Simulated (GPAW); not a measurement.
Records of electronic-structure calculations. Some values are withheld and marked by numbers in brackets.

```xyz
5
Lattice="3.654 0.000 0.000 -1.827 3.165 0.000 0.000 0.000 19.990" Properties=species:S:1:pos:R:3 subject="Alpha-Ga2S3 ferroelectric layer monolayer in an electric field" method="GPAW, PAW setups; slab in vacuum (and 2 further levels or steps)" program="GPAW 26.7.0" settings_of_one_run="mode pw, cutoff 400 eV, PBE, k mesh (9, 9), fermi-dirac smearing, smearing width 0.05 eV, nbands 200, dipole on, probe 4.8 Å, vac 7 Å" cost="10 runs, 11 min in all on 1 thread of AMD EPYC 7B13 (Zen 3), shared host (the runs of this entry)" notes="The levels nearest the Fermi level on the mesh lie 1.61 eV apart, so the slab is gapped there: the smearing puts the Fermi level inside the gap, and from either face the ionisation energy is the work function plus 0.86 eV. Both are Kohn-Sham levels on the mesh, and semilocal gaps are too small, so the affinity tends to come out too large and the ionisation energy too small. The relaxation of atoms and cell ran in a fully periodic cell without the dipole layer, so the atoms of this polar layer felt a small spurious field. The layer’s cell and atoms come from the relaxation; spin-orbit coupling and temperature are left out." work_function_upper_and_lower_face_fermi_level_placed_in_the_gap_by_the_smearing="6.029 and 4.558 eV" ionisation_energy_from_the_upper_face_highest_filled_level_on_the_mesh="6.89 eV" electron_affinity_from_the_upper_face_lowest_empty_kohn_sham_level_on_the_mesh="5.29 eV" dipole_along_the_normal="-0.0943 e Å" induced_dipole_per_field="[1]" out_of_plane_polarisability_per_area_alpha_eps_0_a="7.52 Å"
S     0.000    0.000    7.000
Ga    0.000    2.110    8.065
S     0.000    2.110   10.305
Ga    1.827    1.055   11.839
S     0.000    0.000   12.990
```

**Question.** What are the withheld values?

[1] induced dipole per field (alpha-Ga2S3 ferroelectric layer monolayer): 0.481 e Å per V/Å. The field induces 0.481 e Å per V/Å, a polarisable thickness α/(ε0 A) of 7.52 Å beside 5.99 Å between the outermost nuclei. A perfect conductor would give the distance between its two image planes; a dielectric of thickness t gives t(1 - 1/ε).

[Logs are printed without paths, hosts, clocks, repeated set-up lines and the standing remarks that a program may print on its own settings, such as how far it seeks lower states.]

[Hosts, paths, dates, database ids (printed as entryN), source tags and the programs' standing remarks are cut or masked in the printed files.]
